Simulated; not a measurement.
# Gate voltage at the highest density: 1T-NiO2 bilayer, AA

A layer charged from one gate needs a voltage that grows with the carrier density; the slope is e over the total capacitance.

How it was computed: unnamed code, plane waves with PAW datasets (the program's set soft_2), PBE-D3(BJ); isolated slab, charged sheet 4.5 Å from the outer atoms behind model barriers, atoms held, Fermi-Dirac smearing of 0.02585 eV. The voltage is that of the gate against the layer's Fermi level, from the uncharged case, which has a gap of 1.04 eV.

| run | added electrons (10¹³ per cm²) | gate voltage (V) |
| --- | --- | --- |
| run 1 | −1.00 | −1.20 |
| run 2 | −2.00 | −1.94 |
| run 3 | −4.00 | −3.41 |
| run 4 | −7.00 | −5.59 |
| run 5 | −11.00 | ? |

Q: Estimate the withheld value from the rows shown.

A least-squares line through the 4 rows shown has slope 0.7314 and intercept −0.4751; no row lies more than 0.01 V off it. The capacitance is 1.602/0.7314 = 2.19 µF/cm², against 1.97 µF/cm² for plates 4.5 Å apart in vacuum; it is the larger, as where the added charge has its centre outside the outer atoms (not examined here). The intercept is mostly the shift of the Fermi level from inside the gap to the band edge. At −11.00 it gives 0.7314 × (−11.00) + (−0.4751) = −8.52 V, beyond the rows fitted. Rounding and scatter of the rows alone allow about ±0.023 V there.

The run itself gives −8.49 V: a miss of +0.03 V, or 0.4 % of the value. The capacitance rises a little towards the highest density.

Caveats: The gates are model sheets, not atoms, and low densities sample few k-points.

Measured cost of this study's runs, whether or not they are used above (PBE-D3(BJ), NiO2, 6 atoms, cutoff 420 eV), all on 4 threads of Intel Xeon Gold 6455B (Sapphire Rapids), shared host:

| run | charge | k-mesh | wall time |
| --- | --- | --- | --- |
| cell relaxation | 0 | 12×12×1 | 29 s |
| SCF, bands and DOS | 0 | 66×66×1 | 2 min |
| SCF | +0.006849 | 66×66×1 | 1.8 min |
| SCF | +0.013698 | 66×66×1 | 2 min |
| SCF | +0.027397 | 66×66×1 | 1.8 min |
| SCF | +0.047944 | 66×66×1 | 2.5 min |
| SCF | +0.075341 | 66×66×1 | 2.6 min |
| SCF, bands and DOS | -0.013698 | 66×66×1 | 2.6 min |
| SCF, bands and DOS | -0.041095 | 66×66×1 | 2.1 min |
